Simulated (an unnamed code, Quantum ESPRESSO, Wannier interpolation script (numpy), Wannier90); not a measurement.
# 2H TaSe2 monolayer: spin Hall conductivity from Wannier functions, part 2 of 2

Aim: the intrinsic spin Hall conductivity of 2H TaSe2 monolayer and its change with filling.

Quantum ESPRESSO and Wannier90; PBE, plane waves, spinors with spin–orbit coupling; Wannier interpolation.

So far. Step 4 (SCF on spinors): The run, held to time reversal, converged; its Fermi energy lies at 1.01 eV on this program's zero.

### Step 8. Wannier90

Level of this step: PBE plane-wave DFT on spinors with spin-orbit coupling, PseudoDojo norm-conserving fully relativistic potentials; Wannier functions (Wannier90).

The subspace is chosen for smoothness across the zone with the frozen states kept; with no localisation steps the functions are the projections of the trial orbitals on that subspace.

Contents of w.win:

```
num_wann = 28
num_bands = 94
exclude_bands = 1-28
dis_win_max = 21.91
dis_froz_max = 4.01
dis_num_iter = 100
dis_conv_tol = 1e-7
dis_mix_ratio = 0.8
num_iter = 0
conv_tol = 1e-6
conv_window = 4
num_print_cycles = 50
guiding_centres = true
spinors = true
spn_formatted = true
write_u_matrices = true
begin projections
f=-0.000000,-0.000000,0.500000:s;d
f=0.333333,0.666667,0.600073:s;p
f=0.333333,0.666667,0.399927:s;p
end projections
begin unit_cell_cart
ang
 3.47132949 0.00000000 -0.00000000
 -1.73566475 3.00625952 0.00000000
 -0.00000000 0.00000000 16.76000000
end unit_cell_cart
begin atoms_frac
Ta -0.00000000 -0.00000000 0.50000000
Se 0.33333333 0.66666667 0.60007338
Se 0.33333333 0.66666667 0.39992662
end atoms_frac
mp_grid = 5 5 1
begin kpoints
 0.0000000000 0.0000000000 0.0000000000
 0.0000000000 0.2000000000 0.0000000000
 0.0000000000 0.4000000000 0.0000000000
 ... (the rest of the uniform mesh)
end kpoints
```

Run with:

```bash
$ OMP_NUM_THREADS=1 mpirun -n 4 wannier90.x w > wannier90.out
```

What it wrote:

```text
[excerpt: banners, tables of k-points and intermediate centres left out]
                                    SYSTEM
                                    ------
                              Lattice Vectors (Ang)
                    a_1     3.471329   0.000000  -0.000000
                    a_2    -1.735665   3.006260   0.000000
                    a_3    -0.000000   0.000000  16.760000
                   Unit Cell Volume:     174.90262  (Ang^3)
                        Reciprocal-Space Vectors (Ang^-1)
                    b_1     1.810023   1.045017   0.000000
                    b_2    -0.000000   2.090034  -0.000000
                    b_3     0.000000   0.000000   0.374892
 *----------------------------------------------------------------------------*
 |   Site       Fractional Coordinate          Cartesian Coordinate (Ang)     |
 +----------------------------------------------------------------------------+
 | ta   1   0.00000   0.00000   0.50000   |    0.00000   0.00000   8.38000    |
 | se   1   0.33333   0.66667   0.60007   |   -0.00000   2.00417  10.05723    |
 | se   2   0.33333   0.66667   0.39993   |   -0.00000   2.00417   6.70277    |
 *----------------------------------------------------------------------------*
                                ------------
                                K-POINT GRID
                                ------------
             Grid size =  5 x  5 x  1      Total points =   25
 *---------------------------------- MAIN ------------------------------------*
 |  Number of Wannier Functions               :                28             |
 |  Number of Objective Wannier Functions     :                28             |
[... cut ...]
 | Iter  Delta Spread     RMS Gradient      Spread (Ang^2)            |<-- CONV
 +--------------------------------------------------------------------+<-- CONV
 Initial State
      0     0.475E+02     0.0000000000       47.4508377943             <-- CONV
 Final State
  WF centre and spread    1  ( -0.000200,  0.000115,  8.380000 )     2.49685464
  WF centre and spread    2  ( -0.000200,  0.000115,  8.380000 )     2.49685464
  WF centre and spread    3  (  0.000006, -0.000003,  8.380000 )     1.83209736
  WF centre and spread    4  (  0.000006, -0.000003,  8.380000 )     1.83209736
  WF centre and spread    5  ( -0.000014,  0.030052,  8.380000 )     1.21022454
  WF centre and spread    6  ( -0.000014,  0.030052,  8.380000 )     1.21022453
  WF centre and spread    7  ( -0.000000, -0.030478,  8.380000 )     1.21022465
  WF centre and spread    8  ( -0.000000, -0.030478,  8.380000 )     1.21022465
  WF centre and spread    9  ( -0.000010, -0.137654,  8.380000 )     1.82919706
  WF centre and spread   10  ( -0.000010, -0.137654,  8.380000 )     1.82919709
  WF centre and spread   11  ( -0.000008,  0.138515,  8.380000 )     1.82948456
  WF centre and spread   12  ( -0.000008,  0.138515,  8.380000 )     1.82948454
  WF centre and spread   13  ( -0.000017,  2.004183, 10.043295 )     1.14383594
  WF centre and spread   14  ( -0.000017,  2.004183, 10.043295 )     1.14383598
  WF centre and spread   15  ( -0.000017,  2.004183, 10.041468 )     1.96055177
  WF centre and spread   16  ( -0.000017,  2.004183, 10.041468 )     1.96055187
  WF centre and spread   17  (  0.000005,  2.017701, 10.016531 )     1.77715661
  WF centre and spread   18  (  0.000005,  2.017701, 10.016531 )     1.77715668
  WF centre and spread   19  ( -0.000005,  1.990190, 10.016547 )     1.77712345
  WF centre and spread   20  ( -0.000005,  1.990190, 10.016547 )     1.77712361
  WF centre and spread   21  ( -0.000017,  2.004183,  6.716705 )     1.14383600
  WF centre and spread   22  ( -0.000017,  2.004183,  6.716705 )     1.14383596
  WF centre and spread   23  ( -0.000017,  2.004183,  6.718532 )     1.96055190
  WF centre and spread   24  ( -0.000017,  2.004183,  6.718532 )     1.96055181
  WF centre and spread   25  (  0.000005,  2.017701,  6.743469 )     1.77715677
  WF centre and spread   26  (  0.000005,  2.017701,  6.743469 )     1.77715661
  WF centre and spread   27  ( -0.000005,  1.990190,  6.743453 )     1.77712361
  WF centre and spread   28  ( -0.000005,  1.990190,  6.743453 )     1.77712354
  Sum of centres and spreads ( -0.000591, 32.066119,234.640000 )    47.45083772
         Spreads (Ang^2)       Omega I      =    36.165366998
        ================       Omega D      =     0.100711241
                               Omega OD     =    11.184759555
    Final Spread (Ang^2)       Omega Total  =    47.450837794
 Writing checkpoint file w.chk... done
 *---------------------------------------------------------------------------*
 |                               PLOTTING                                    |
 *---------------------------------------------------------------------------*
 All done: wannier90 exiting
```

Numbers from this step:

| Item | Value |
| --- | --- |
| gauge-invariant spread | 36.17 Å² |
| diagonal spread | 0.1007 Å² |
| off-diagonal spread | 11.18 Å² |
| total spread | 47.45 Å² |

### Step 9. Sums over the zone

The spin Berry curvature peaks sharply where spin–orbit coupling splits states near the Fermi energy, so the sum is repeated on finer meshes, and a temperature smooths the occupation step.

A script takes Wannier90's subspace and gauge as they are, with no iterations of its own, and reads the exact spin matrices. Pairs of states closer than 0.02 eV are damped in the spin and orbital sums (the key broadening serves the optics alone). Meshes are rounded to multiples of the Wannier mesh, and the results are averaged over the point group, which imposes its zeros and equalities. The cell holds 16.8 Å along the normal, vacuum included. Logs give S/cm of that cell; tables and results give the sheet's conductance, and components with a current or field along the normal have no meaning.

Contents of berry.in:

```
seed = w
model = wannier90
reduce_mesh = true
fermi_energy = 1.00965
temperature = 300
threads = 4
electrons = 17
meshes = 55 55 1  115 115 1  175 175 1
outer_window = -13.22 21.91
frozen_window = -13.22 4.01
broadening = 0.2
plane = -0.5 -0.5 -0.0  1 0 0  0 1 0
plane_points = 61
node_window = 0.2
node_mesh = 14
```

Run with:

```bash
$ python berry.py berry.in
```

What it wrote:

```text
Wannier interpolation of Berry-phase quantities

 bands 94, functions 28, k-points 25 (5 5 1), neighbours 8
 states in the outer window: 76 to 92; frozen: 20 to 22
 subspace: Omega_I = 36.1654 A^2 [...]; least singular value of the projections 2.86e-01; [...]; share on the trial orbitals 0.9575
 total spread 47.4508 A^2
   n      centre (A)                     spread (A^2)
   1   -0.0002    0.0001    8.3800     2.4969
   2   -0.0002    0.0001    8.3800     2.4969
   3    0.0000    0.0000    8.3800     1.8321
   4    0.0000    0.0000    8.3800     1.8321
   5    0.0000    0.0301    8.3800     1.2102
   6    0.0000    0.0301    8.3800     1.2102
[...]
sums are averaged over 24 operations of the point group (12 with time reversal)
 Fermi level of the model for 17 electrons at 300 K: 1.0114 eV (+2 meV from the typed one)
 model ready after 1 s

 anomalous Hall conductivity at the Fermi level (S/cm)
   mesh            T = 0: yz          zx          xy    |  T: yz          zx          xy       seconds   points summed
   55   55    1          0.0         0.0         0.0  |         0.0         0.0         0.0       1.0      3025
  115  115    1          0.0         0.0         0.0  |         0.0         0.0         0.0       0.5      1400
  175  175    1          0.0         0.0         0.0  |         0.0         0.0         0.0       1.0      3000
 mesh 55 55 1: spin Hall z:xy x:yz y:zx     -52.6       9.7       3.8; orbital     204.2     -33.7     171.0; Nernst   0.000   0.000   0.000
 mesh 115 115 1: spin Hall z:xy x:yz y:zx     -52.6       9.6       3.8; orbital     204.2     -33.7     171.0; Nernst   0.000   0.000   0.000
 mesh 175 175 1: spin Hall z:xy x:yz y:zx     -52.6       9.6       3.8; orbital     204.2     -33.7     171.0; Nernst   0.000   0.000   0.000
 largest part removed by the averaging on the shifted mesh 55 55 1 (noise of model and mesh): ahc 0, shc 0, ohc 0

 at the Fermi level, T = 300 K: states below 17.000, density of states 2.442 /eV a cell
[...]
plasma energies xx yy zz (eV):    2.085    2.085    0.000
[...]
spin Hall conductivity ((hbar/e) S/cm); rows current, columns field
   x         0.0        0.0        0.0
             0.0        0.0        9.6
             0.0       -3.8        0.0
   y         0.0        0.0       -9.6
             0.0        0.0        0.0
             3.8        0.0        0.0
   z         0.0      -52.6        0.0
            52.6        0.0        0.0
             0.0        0.0        0.0
 orbital (atom-centred) Hall conductivity ((hbar/e) S/cm); rows current, columns field
   x         0.0        0.0        0.0
             0.0        0.0      -33.7
             0.0     -171.0        0.0
   y         0.0        0.0       33.7
             0.0        0.0        0.0
           171.0        0.0        0.0
   z         0.0      204.2        0.0
          -204.2        0.0        0.0
             0.0        0.0        0.0
[...]
curvature map on 61 x 61 points: largest |Omega| x y z (A^2)        0.0        0.0        3.9

 touching points of neighbouring bands within 0.2 eV: 1 found (0 s; the search isn't exhaustive)
    k (fractional)              lower band  E-EF (eV)  Chern number
   0.1988  -0.1988   0.0000       17       0.200 line or unresolved

 done after 5 s
```

The job ended after 5.6 s (4 threads; peak memory 0.19 GiB; 14 s of CPU time).

The model could not be held against a path, so its sums are not taken as properties.

This step gave:

```
least singular value of the projections : 0.2861
```

### Step 10. Outcome

```yaml
hall_conductivities: none obtained
```

No Hall value is taken from this chain: the model could not be checked on a path, as told above.

[Logs and program files are shortened in this print: banners, set-up blocks, solver, clock and traceback lines can be left out without a mark of their own.]

[Logs are printed without paths, hosts, clocks, repeated set-up lines and the standing remarks that a program may print on its own settings, such as how far it seeks lower states.]

[Hosts, paths, dates, database ids (printed as entryN), source tags and the programs' standing remarks are cut or masked in the printed files.]

[Where a cell is said to come from a database of computed structures, the database is the Materials Project.]

[Lattice constants of own cells that a recipe calls measured were typed without a cited source.]

[This study's Quantum ESPRESSO runs used version 7.5.]
